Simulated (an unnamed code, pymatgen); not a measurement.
# Powder pattern of YTl2Cu3

Space group P6/mmm (no. 191), a = 5.5040 Å, c = 4.2947 Å.

| site | atom | x | y | z |
| --- | --- | --- | --- | --- |
| 2c | Tl | 2/3 | 1/3 | 0 |
| 1a | Y | 0 | 0 | 0 |
| 3g | Cu | 0 | 1/2 | 1/2 |

A made-up structure: cell and coordinates come from a PBEsol relaxation of a made-up starting structure.

Predict the lines for neutrons of λ = 2.52 Å, 0° to 80° (lines of intensity 0.1 or more), with isotropic B of 0.93 Å² (Tl), 0.99 Å² (Y) and 1.12 Å² (Cu).

| 2θ (°) | d (Å) | I | hkl |
| --- | --- | --- | --- |
| 30.655 | 4.7666 | 13.8 | 100 |
| 34.121 | 4.2947 | 0.2 | 001 |
| 46.520 | 3.1907 | 7.3 | 101 |
| 54.496 | 2.7520 | 19.5 | 110 |
| 63.832 | 2.3833 | 23.3 | 200 |
| 65.883 | 2.3171 | 100.0 | 111 |
| 71.856 | 2.1474 | 31.3 | 002 |
| 74.404 | 2.0839 | 44.2 | 201 |

The strongest lines are 111 at 65.88°, 201 at 74.40° and 002 at 71.86°. Calculated with pymatgen: kinematic powder neutron diffraction, constant wavelength, bound coherent scattering lengths of natural elements, Lorentz factor 1/(sin² θ cos θ), nuclear scattering alone.

Intensity goes as |F|² × multiplicity × Lorentz factor, with F = Σ b exp(−B s²) × Σ exp 2πi(hx + ky + lz) over the elements, s = sin θ/λ (b in fm):

| hkl | s (Å⁻¹) | Tl: b·T × phase sum | Y: b·T × phase sum | Cu: b·T × phase sum | abs F | m | L | I |
| --- | --- | --- | --- | --- | --- | --- | --- | --- |
| 111 | 0.216 | 8.40 × (2.00) | 7.40 × (1.00) | 7.33 × (1.00) | 31.5 | 12 | 4.0 | 100.0 |
| 101 | 0.157 | 8.58 × (-1.00) | 7.56 × (1.00) | 7.51 × (1.00) | 6.5 | 12 | 7.0 | 7.3 |
| 002 | 0.233 | 8.34 × (2.00) | 7.35 × (1.00) | 7.26 × (3.00) | 45.8 | 2 | 3.6 | 31.3 |

For 111, |F| is 68 % of what all atoms in phase would give; for 101 it is 14 %.

Measured cost of the runs behind these results (YTl2Cu3), all on 4 threads of Arm Neoverse V1, shared host:

| program | run | level | atoms | k-mesh | cutoff | wall time |
| --- | --- | --- | --- | --- | --- | --- |
| pymatgen | neutron powder pattern | – | – | – | – | 1.6 s |
| unnamed code | cell relaxation | PBEsol, spin-polarised | 6 | 6×6×6 | 420 eV | 37 s |

[A formula made up here can match a known compound.]
